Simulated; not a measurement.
# The 1T-HgI2 bilayer (AA) under a gate

Aim: charge, voltage and capacitance of the 1T-HgI2 bilayer (AA) in a field-effect set-up.

Program: an electronic-structure code. Level of theory: plane-wave DFT, PBE-D3(BJ), built-in PAW. Results are calculated unless marked as measured.

This is a report of a sequence of runs, with most program output left out.

## Step 1: Starting point

The cell holds 6 atoms: 4 I and 2 Hg. Cell: a = 3.708 Å, b = 3.708 Å, c = 50.242 Å, α = 90.0°, β = 90.0°, γ = 120.0°. Regions: layer 1: 1T-HgI2, 3 atoms (2 I and 1 Hg); layer 2: 1T-HgI2, 3 atoms (2 I and 1 Hg). Vacuum lies along c.

Coordinates:

```cif
data_structure
_symmetry_space_group_name_H-M 'P 1'
_symmetry_Int_Tables_number 1
_cell_length_a 3.7080
_cell_length_b 3.7080
_cell_length_c 50.2421
_cell_angle_alpha 90.000
_cell_angle_beta 90.000
_cell_angle_gamma 120.000
_cell_volume 598.23
loop_
_atom_site_label
_atom_site_type_symbol
_atom_site_fract_x
_atom_site_fract_y
_atom_site_fract_z
_atom_site_occupancy
I1 I 0.66667 0.33333 0.40404 1
Hg2 Hg 0.00000 0.00000 0.43560 1
I3 I 0.33333 0.66667 0.46716 1
I4 I 0.66667 0.33333 0.53284 1
Hg5 Hg 0.00000 0.00000 0.56440 1
I6 I 0.33333 0.66667 0.59596 1
```

## Step 2: Relaxation

The starting cell is a guess, so the in-plane lattice and the atoms are relaxed first, with the slab cut off from its images along the normal.

File input.yaml:

```yaml
crystal:
  lattice:
    - [3.707964, 0.0, 0.0]
    - [-1.853982, 3.2111910203, 0.0]
    - [0.0, 0.0, 50.2421094175]
  atoms:
    - { symbol: I, position: [0.6666666667, 0.3333333333, 0.4040435451] }
    - { symbol: Hg, position: [0.0, 0.0, 0.4356012836] }
    - { symbol: I, position: [0.3333333333, 0.6666666667, 0.4671590222] }
    - { symbol: I, position: [0.6666666667, 0.3333333333, 0.5328409778] }
    - { symbol: Hg, position: [0.0, 0.0, 0.5643987164] }
    - { symbol: I, position: [0.3333333333, 0.6666666667, 0.5959564549] }
  periodic: [true, true, false]
kpoints:
  mp_grid: { grid: [12, 12, 1] }
hamiltonian:
  xc: pbe
  dispersion: d3bj
scf:
  occupations: { method: fermi_dirac, width: 0.05 }
  convergence: { dr2_threshold: 1.0e-09 }
relax:
  f_tol: 0.004
  max_steps: 90
  cell: {}
output:
  write_potential: true
  write_density: true
  volumetric_format: npy
```

Launch:

```bash
> dft run input.yaml --threads 4 --pin off --max-ram 12288MiB --backend cpu --events-out ev --progress --plain --runs-dir out
```

Run time: 2.6 min. Hardware: 4 threads of Arm Neoverse V2, shared host; peak memory 1.9 GiB.

Relaxation path:

```
step  energy less that of the first step (eV)  largest force component (eV/Å)  volume (Å³)
   1                                   0.0000                          4.4865       598.23
   2                                  -3.1423                          1.6266       622.71
   3                                  -4.4631                          0.6941       683.67
   4                                  -4.9460                          0.1290       746.97
   5                                  -5.0110                          0.0265       774.73
   6                                  -5.0115                          0.0186       777.07
   7                                  -5.0116                          0.0038       776.93
   8                                  -5.0116                          0.0034       776.76
  9*                                  -5.0592                          0.0028       776.76
  10                                  -5.0699                          0.0035       790.07
  11                                  -5.0720                          0.0009       799.56
 12*                                  -5.0729                          0.0009       799.56
```

Relaxation steps marked * repeat the geometry before them on a plane-wave basis chosen anew for their cell, so energy and pressure can jump there.

The run keeps the 12 symmetry operations that it works with, so distortions that break them were not tested.

```
cell as run  before  after   change
      a (Å)   3.708  4.287  +15.6 %
      b (Å)   3.708  4.287  +15.6 %
```

The atoms that moved most (Å, along periodic axes as changes of fractional coordinates times the final cell, across vacuum about the mean position):

```
atom     dx     dy      dz  length
  I6  0.000  0.000   0.310   0.310
  I1  0.000  0.000  -0.310   0.310
 Hg2  0.000  0.000  -0.136   0.136
 Hg5  0.000  0.000   0.136   0.136
  I4  0.000  0.000  -0.032   0.032
  I3  0.000  0.000   0.032   0.032
```

The relaxed structure:

```cif
data_structure
_symmetry_space_group_name_H-M 'P 1'
_symmetry_Int_Tables_number 1
_cell_length_a 4.2867
_cell_length_b 4.2867
_cell_length_c 50.2421
_cell_angle_alpha 90.000
_cell_angle_beta 90.000
_cell_angle_gamma 120.000
_cell_volume 799.56
loop_
_atom_site_label
_atom_site_type_symbol
_atom_site_fract_x
_atom_site_fract_y
_atom_site_fract_z
_atom_site_occupancy
I1 I 0.66667 0.33333 0.39787 1
Hg2 Hg 0.00000 0.00000 0.43289 1
I3 I 0.33333 0.66667 0.46779 1
I4 I 0.66667 0.33333 0.53221 1
Hg5 Hg 0.00000 0.00000 0.56711 1
I6 I 0.33333 0.66667 0.60213 1
```

The lattice constant a goes from 3.708 to 4.287 Å.

## Step 3: Gated layer, added electrons 0, start network

The slab is cut off from its images along the normal. A charged sheet stands for each gate, the layer takes the opposite charge, and a barrier ahead of the sheet keeps electrons from leaking to it. The uncharged case sets the zero; a dense mesh is needed because few carriers fill a small part of the zone.

The cell differs from the one that the last finished run ended in (c 50.242 → 49.862 Å).

File input.yaml:

```yaml
crystal:
  lattice:
    - [4.2867437553, 0.0, 0.0]
    - [-2.1433718776, 3.7124289916, 0.0]
    - [0.0, 0.0, 49.8622457107]
  atoms:
    - { symbol: I, position: [0.6666666667, 0.3333333333, 0.3970940281] }
    - { symbol: Hg, position: [0.0, 0.0, 0.4323760181] }
    - { symbol: I, position: [0.3333333333, 0.6666666667, 0.4675463546] }
    - { symbol: I, position: [0.6666666667, 0.3333333333, 0.5324536454] }
    - { symbol: Hg, position: [0.0, 0.0, 0.5676239819] }
    - { symbol: I, position: [0.3333333333, 0.6666666667, 0.6029059719] }
  periodic: [true, true, false]
  symmetry: { detect: true }
kpoints:
  mp_grid: { grid: [48, 48, 1] }
  band_path:
    path: [[0, 0, 0], [0.5, 0, 0], [0.33333333, 0.33333333, 0], [0, 0, 0]]
    npoints: 16
hamiltonian:
  xc: pbe
  dispersion: d3bj
scf:
  occupations: { method: fermi_dirac, width: 0.02585 }
  convergence: { dr2_threshold: 1.0e-10 }
output:
  forces: true
  eigenvalues: true
  dos: { projected: true, e_range: [-3, 3], de: 0.01 }
  write_potential: true
  write_density: true
  volumetric_format: npy
  elf: true
external_charges:
  - { charge: 0, barrier: 10, axis: 3, height: 32.562, sigma: 0.25 }
```

Elapsed: 8.9 min, on 4 threads; peak memory 6.3 GiB.

This step gave:

* gap on the k-mesh: 1.256 eV
* gap along the path: 1.256 eV
* smallest direct gap along the path: 1.419 eV
* gap, the smaller of path and mesh: 1.256 eV
* potential beyond the upper barrier and gate, less the barrier, from the Fermi level: 5.093 eV

Running mean over a fixed 2.6 Å (it still follows the layers) of the planar mean; beyond a gate it holds the 10 eV model barrier. Electron's electrostatic potential energy less the Fermi level against z:

```
z (Å)  electron's electrostatic potential energy less the Fermi level (eV)
    4                                                                 5.40
    5                                                                 5.40
    6                                                                 5.40
    7                                                                 5.40
    8                                                                 5.40
    9                                                                 5.40
   10                                                                 5.40
   11                                                                 5.40
   12                                                                 5.40
   13                                                                 5.40
   14                                                                 5.40
   15                                                                 5.40
   16                                                                 5.40
   17                                                                 5.32
   18                                                                 4.13
   19                                                                 1.75
   20                                                                -1.13
   21                                                                -3.07
   22                                                                -3.15
   23                                                                -1.57
   24                                                                 1.23
   25                                                                 1.98
   26                                                                0.918
   27                                                                -1.97
   28                                                                -3.21
   29                                                                -2.97
   30                                                               -0.705
   31                                                                 2.09
   32                                                                 7.10
   33                                                                 11.7
   34                                                                 14.9
   35                                                                 15.1
   36                                                                 15.1
   37                                                                 15.1
   38                                                                 15.1
   39                                                                 15.1
   40                                                                 15.1
   41                                                                 15.1
   42                                                                 15.1
   43                                                                 15.1
   44                                                                 15.1
   45                                                                 15.1
   46                                                                 15.1
```

The density of states has structure finer than the step of the table below, so its rows give means over 0.2 eV, whole bins alone (the curve runs from -3 to 2.61 eV). Peaks (eV: height): -2.68: 12.3, -2.19: 13.7, -1.39: 13.4, -0.98: 27.0, -0.83: 20.8, 1.03: 10.3, 1.36: 8.92.

Table of density of states by energy, zero at the Fermi level of the run, which the smearing sets inside the gap; means over each step:

energy (eV), density of states (states/eV a cell) and a bar:
```
     -2.8        5.6 ############
     -2.6        6.5 #############
     -2.4        6.8 ##############
     -2.2        8.8 ##################
     -2.0        5.9 ############
     -1.8        4.9 ##########
     -1.6        6.1 #############
     -1.4        9.7 ####################
     -1.2        6.4 #############
     -1.0       14.6 ##############################
     -0.8        8.2 #################
     -0.6        0.7 ##
     -0.4        0.0 
     -0.2        0.0 
      0.0        0.0 
      0.2        0.0 
      0.4        0.0 
      0.6        0.4 #
      0.8        1.5 ###
      1.0        5.2 ###########
      1.2        4.3 #########
      1.4        5.4 ###########
      1.6        3.3 #######
      1.8        0.0
```

Projected DOS per atom over height of the atomic layer and energy from the Fermi level. Layers: I Hg I I Hg I from below.

Values in states/eV, 22 rows by 6 columns, each cell a mean:
```
0.00 0.00 0.00 0.00 0.00 0.00
0.00 0.00 0.00 0.00 0.00 0.00
0.00 0.00 0.00 0.00 0.00 0.00
0.19 0.37 0.24 0.26 0.40 0.21
0.60 1.04 0.61 0.58 0.99 0.57
0.58 1.02 0.57 0.57 1.01 0.58
0.50 0.89 0.48 0.49 0.90 0.50
0.12 0.22 0.10 0.10 0.22 0.12
0.00 0.00 0.00 0.00 0.00 0.00
0.00 0.00 0.00 0.00 0.00 0.00
0.00 0.00 0.00 0.00 0.00 0.00
0.00 0.00 0.00 0.00 0.00 0.00
0.18 0.02 0.20 0.18 0.02 0.14
2.02 0.26 2.18 2.17 0.25 1.95
2.52 0.37 3.11 3.16 0.38 2.54
2.31 0.21 1.67 1.66 0.22 2.31
1.82 0.13 1.12 1.14 0.13 1.83
1.33 0.05 1.05 1.03 0.05 1.33
2.11 0.07 1.82 1.79 0.07 2.09
1.65 0.08 1.67 1.66 0.08 1.65
1.58 0.09 1.79 1.81 0.09 1.60
0.97 0.08 1.16 1.17 0.08 0.98
```
Columns: height of the atomic layer (Å) from 19.8 to 30.1 (not evenly spaced); rows upwards: energy from the Fermi level (eV) from -2.98 to 2.57.

Electronic bands along the path, in eV, zero at the Fermi level of the run, which the smearing sets inside the gap:

```
  point  band 51  band 52  band 53  band 54  band 55  band 56  band 57  band 58
      Γ    -0.74    -0.74    -0.64    -0.64     0.95     1.61     3.68     3.69
halfway    -1.62    -0.97    -0.91    -0.73     1.23     1.57     4.28     4.54
      M    -1.29    -1.07    -1.02    -0.80     0.62     0.87     4.16     4.21
halfway    -1.40    -1.39    -1.13    -0.96     1.02     1.11     4.64     4.97
      K    -1.57    -1.57    -1.06    -1.05     0.99     1.42     4.93     4.93
halfway    -1.34    -1.27    -1.16    -0.82     1.45     1.48     4.89     4.97
      Γ    -0.74    -0.74    -0.64    -0.64     0.95     1.61     3.68     3.69
```

Force by atom:

```
atom  x (eV/Å)  y (eV/Å)  z (eV/Å)   size
  I1     0.000     0.000    -0.001  0.001
 Hg2     0.000     0.000     0.001  0.001
  I3     0.000     0.000     0.000  0.000
  I4     0.000     0.000    -0.002  0.002
 Hg5     0.000     0.000    -0.013  0.013
  I6     0.000     0.000    -0.218  0.218
```

ELF in the ca plane at fractional y = 0.000, with atoms of Hg within 0.2 Å of it. It is the smooth field of the valence electrons, not physical close to the nuclei.

Ten even steps from '0' (0.00) to '9' (0.75), each cell a mean:
```
00000000000000000000124678652100000000013578
00000000000000000011123566532111000001112456
00000000000000012345432333323454200135542233
00000000000000125789874222236888510268886322
00000000000000247999996311268999720389998521
00000000000000247999997310269999720389998520
00000000000000136899985211258999610279997421
00000000000000013577753222224676410147764222
00000000000000001123222455422232100012322345
00000000000000000000124677642100000000113467
00000000000000000000124689753100000000023579
```
Columns run along c (16.0 Å, from fractional 0.25 to 0.58 of the cell), rows up along a (4.3 Å). Atoms in or near the plane, at fractional coordinates: Hg at (0.43, 0.00), Hg at (0.57, 0.00).

Electrostatic potential energy in the ca plane at fractional y = 0.000, with atoms of Hg within 0.2 Å of it. With pseudopotentials it is smooth inside the atoms' cores, unlike the true potential.

Values in eV, 6 rows by 16 columns, each cell a mean:
```
  0   0   0   0   0   0   0  -3 -32 -41  -5  -1   0  -1  -5 -41
  0   0   0   0   0   0  -1  -3  -8 -10  -3  -2   0  -2  -3 -10
  0   0   0   0   0   0  -3  -6  -2  -2  -5  -4  -1  -4  -5  -2
  0   0   0   0   0   0  -2  -5  -3  -3  -5  -3  -1  -3  -5  -3
  0   0   0   0   0   0  -1  -2 -13 -17  -3  -1   0  -1  -3 -17
  0   0   0   0   0   0   0  -3 -37 -45  -6  -1   0  -1  -6 -45
```
Columns run along c (16.0 Å, from fractional 0.25 to 0.58 of the cell; values clipped at the 3rd and 97th percentile), rows up along a (4.3 Å). Atoms in or near the plane, at fractional coordinates: Hg at (0.43, 0.00), Hg at (0.57, 0.00).

Valence density in the ca plane at fractional y = 0.000, with atoms of Hg within 0.2 Å of it. It is the smooth field of the valence electrons, not physical close to the nuclei.

Ten steps, logarithmic in the rise over the least value, from '0' (0 e/Å³) to '9' (16 e/Å³), each cell a mean:
```
00000000000000000000014799842000000000012589
00000000000000000000012567531000000000011367
00000000000000000001111233211110000000111223
00000000000000000011111111111111000001111111
00000000000000000112221100111221100011221100
00000000000000000112221100012221100011221100
00000000000000000011211100111211100011221110
00000000000000000001111122111111000001111112
00000000000000000000112355321100000000011245
00000000000000000000013688741000000000012478
00000000000000000000014899852000000000012689
```
Columns run along c (16.0 Å, from fractional 0.25 to 0.58 of the cell), rows up along a (4.3 Å). Atoms in or near the plane, at fractional coordinates: Hg at (0.43, 0.00), Hg at (0.57, 0.00).

The gap, the smaller of path and mesh, is 1.256 eV.

## Step 4: Gated layer, added electrons 1×10¹³ per cm², start atoms

input.yaml, the sections that differ from step 3:

```yaml
total_charge: -0.015914
kpoints:
  mp_grid: { grid: [48, 48, 1] }
output:
  forces: true
  eigenvalues: true
  write_potential: true
  write_density: true
  volumetric_format: npy
external_charges:
  - { charge: 0, barrier: 10, axis: 3, height: 32.562, sigma: 0.25 }
  - { charge: 0.015914, axis: 3, height: 34.062, sigma: 0.33 }
# crystal, hamiltonian, scf: as in step 3
```

Wall time 8.7 min (4 threads); peak memory 6.3 GiB; 35 min of CPU time.

Numbers from this step:

```
energy at zero smearing                                                             : -57681.6050 eV
potential beyond the upper barrier and gate, less the barrier, from the Fermi level : 3.910 eV
```

Force by atom:

```
atom  x (eV/Å)  y (eV/Å)  z (eV/Å)   size
  I1     0.000     0.000    -0.002  0.002
 Hg2     0.000     0.000    -0.008  0.008
  I3     0.000     0.000     0.011  0.011
  I4     0.000     0.000     0.007  0.007
 Hg5     0.000     0.000    -0.054  0.054
  I6     0.000     0.000    -0.195  0.195
```

Against the uncharged case this takes +1.18 V.

## Step 5: Gated layer, added electrons -1×10¹³ per cm², start atoms

input.yaml, as its differences from that of step 4:

```diff
@@ -14,3 +14,3 @@
   symmetry: { detect: true }
-total_charge: -0.015914
+total_charge: 0.015914
 kpoints:
@@ -31,2 +31,2 @@
   - { charge: 0, barrier: 10, axis: 3, height: 32.562, sigma: 0.25 }
-  - { charge: 0.015914, axis: 3, height: 34.062, sigma: 0.33 }
+  - { charge: -0.015914, axis: 3, height: 34.062, sigma: 0.33 }
```

It took 8.8 min on 4 threads; peak memory 6.3 GiB.

Against the uncharged case this takes -1.18 V.

## Step 6: Gated layer, added electrons 3×10¹³ per cm², start atoms

input.yaml, as its differences from that of step 5:

```diff
@@ -14,3 +14,3 @@
   symmetry: { detect: true }
-total_charge: 0.015914
+total_charge: -0.047743
 kpoints:
@@ -31,2 +31,2 @@
   - { charge: 0, barrier: 10, axis: 3, height: 32.562, sigma: 0.25 }
-  - { charge: -0.015914, axis: 3, height: 34.062, sigma: 0.33 }
+  - { charge: 0.047743, axis: 3, height: 34.062, sigma: 0.33 }
```

Run time: 7.8 min. Hardware: 4 threads; peak memory 6.3 GiB; 31 min of CPU time.

Against the uncharged case this takes +2.33 V.

## Step 7: Gated layer, added electrons -3×10¹³ per cm², start atoms

input.yaml, as its differences from that of step 6:

```diff
@@ -14,3 +14,3 @@
   symmetry: { detect: true }
-total_charge: -0.047743
+total_charge: 0.047743
 kpoints:
@@ -31,2 +31,2 @@
   - { charge: 0, barrier: 10, axis: 3, height: 32.562, sigma: 0.25 }
-  - { charge: 0.047743, axis: 3, height: 34.062, sigma: 0.33 }
+  - { charge: -0.047743, axis: 3, height: 34.062, sigma: 0.33 }
```

Run time: 9 min. Hardware: 4 threads; peak memory 6.3 GiB; 36 min of CPU time.

Against the uncharged case this takes -2.33 V.

## Step 8: Gated layer, added electrons 10×10¹³ per cm²

input.yaml, the sections that differ from step 7:

```yaml
total_charge: -0.159142
kpoints:
  mp_grid: { grid: [48, 48, 1] }
  band_path:
    path: [[0, 0, 0], [0.5, 0, 0], [0.33333333, 0.33333333, 0], [0, 0, 0]]
    npoints: 16
output:
  forces: true
  eigenvalues: true
  dos: { projected: true, e_range: [-3, 3], de: 0.01 }
  write_potential: true
  write_density: true
  volumetric_format: npy
  elf: true
external_charges:
  - { charge: 0, barrier: 10, axis: 3, height: 32.562, sigma: 0.25 }
  - { charge: 0.159142, axis: 3, height: 34.062, sigma: 0.33 }
# crystal, hamiltonian, scf: as in step 7
```

It took 8.8 min on 4 threads; peak memory 6.3 GiB.

Against the uncharged case this takes +6.12 V.

## Step 9: Gated layer, added electrons -10×10¹³ per cm²

input.yaml, as its differences from that of step 8:

```diff
@@ -14,3 +14,3 @@
   symmetry: { detect: true }
-total_charge: -0.159142
+total_charge: 0.159142
 kpoints:
@@ -36,2 +36,2 @@
   - { charge: 0, barrier: 10, axis: 3, height: 32.562, sigma: 0.25 }
-  - { charge: 0.159142, axis: 3, height: 34.062, sigma: 0.33 }
+  - { charge: -0.159142, axis: 3, height: 34.062, sigma: 0.33 }
```

Elapsed: 10 min, on 4 threads; peak memory 6.4 GiB; 41 min of CPU time.

Against the uncharged case this takes -6.27 V.

(Continued in part 2 of 2.)

[Logs are printed without paths, hosts, clocks, repeated set-up lines and the standing remarks that a program may print on its own settings, such as how far it seeks lower states.]

[Hosts, paths, dates, database ids (printed as entryN), source tags and the programs' standing remarks are cut or masked in the printed files.]

[Maps of the electrostatic potential energy from the program leave out the sawtooth potential of an applied field or a dipole correction, so their vacuum need not be flat; planar profiles and work functions include it.]

[The density of states shown here was stored with 400 of the rows of the run's finer table, so its peaks can read low, often by over a quarter, or be missed, and its means over a window can be off by a tenth or more.]
